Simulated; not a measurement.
## KVSe3 (model cell, started as cubic perovskite with V in the octahedra), mode at Γ of 105.6i cm⁻¹, pattern of space group no. 99: energy from the parent against largest atomic shift, fitted and tested on a withheld row

System: KVSe3 (model cell, started as cubic perovskite with V in the octahedra), mode at Γ of 105.6i cm⁻¹, pattern of space group no. 99, 1 K, 1 V and 3 Se in the cell. Cell as run: a = 4.859, b = 4.859, c = 4.859 Å, angles 90.0, 90.0, 90.0°, 5 atoms. From the study “KVSe3 (model cell, started as cubic perovskite with V in the octahedra): following an unstable mode”.

Method: DFT PBEsol, scalar-relativistic, plane waves, PAW; PAW set soft_1. Settings shared by all rows: cutoff 420 eV, Methfessel-Paxton occupations, smearing width 0.2 eV. Each path keeps the symmetry of its pattern, so a lower phase may lie along a pattern not tried. The phonon runs are without spin polarisation, although V often carries a moment. A phonon run warned that its eigensolver left some bands unconverged in a pass. The starting cell was built on a prototype and not taken from a measurement, so the phase need not exist.

Computed values, one withheld:

| largest atomic shift (Å) | energy from the parent (meV/atom) |
| --- | --- |
| 0 | 0.00 |
| 0.04 | -0.42 |
| 0.08 | -1.60 |
| 0.14 | -4.12 |
| 0.22 | ? |
| 0.32 | -10.86 |
| 0.45 | 18.24 |

Q: Choose a law, fit it, and give the withheld energy from the parent (largest atomic shift = 0.22 Å).

**Law.** Measured from the parent, where it is zero, the energy is expanded in even powers of the amplitude, as for a mode whose two signs are alike. In symbols, E = c2 u² + c4 u⁴ + c6 u⁶, with energy from the parent in meV/atom.

**Fit.** Least squares on 5 rows gives c2 = -231.88, c4 = 859.986 and c6 = 3604.46.

| largest atomic shift (Å) | computed | fit | computed − fit |
| --- | --- | --- | --- |
| 0.04 | -0.42 | -0.369 | -0.051 |
| 0.08 | -1.60 | -1.448 | -0.152 |
| 0.14 | -4.12 | -4.187 | 0.067 |
| 0.32 | -10.86 | -10.857 | -0.003 |
| 0.45 | 18.24 | 18.240 | 0.000 |

The quadratic term is negative, so the parent is unstable along this mode; the fit's minimum lies at u = 0.295 Å, 11.3 meV/atom down.

**Prediction.** At largest atomic shift = 0.22 Å the law predicts -8.800 meV/atom. The computed value is -7.52 meV/atom, 1.280 above the prediction (14.5 % of it). The row lies between fitted rows, so this is an interpolation. The miss is 16 times the rms residual of the fit, 0.078.

So the prediction fails: the law follows the fitted rows but not this one.

Measured cost of this study's runs, whether or not they are used above (PBEsol, KVSe3, 5 atoms, cutoff 420 eV), all on 8 threads of Arm Neoverse V2, shared host:

| run | k-mesh | q-mesh | runs | wall time |
| --- | --- | --- | --- | --- |
| SCF | 4×4×4 | – | 1 | 0.81 s |
| cell relaxation | 8×8×8 | – | 2 | 3.6 to 7.2 s each |
| DFPT phonons | 8×8×8 | – | 1 | 45 s |
| DFPT phonons | 8×8×8 | 2×2×2 | 1 | 3.4 min |
| SCF | 8×8×8 | – | 8 | 1.7 to 5.8 s each |

[Hosts, paths, dates, database ids (printed as entryN), source tags and the programs' standing remarks are cut or masked in the printed files.]
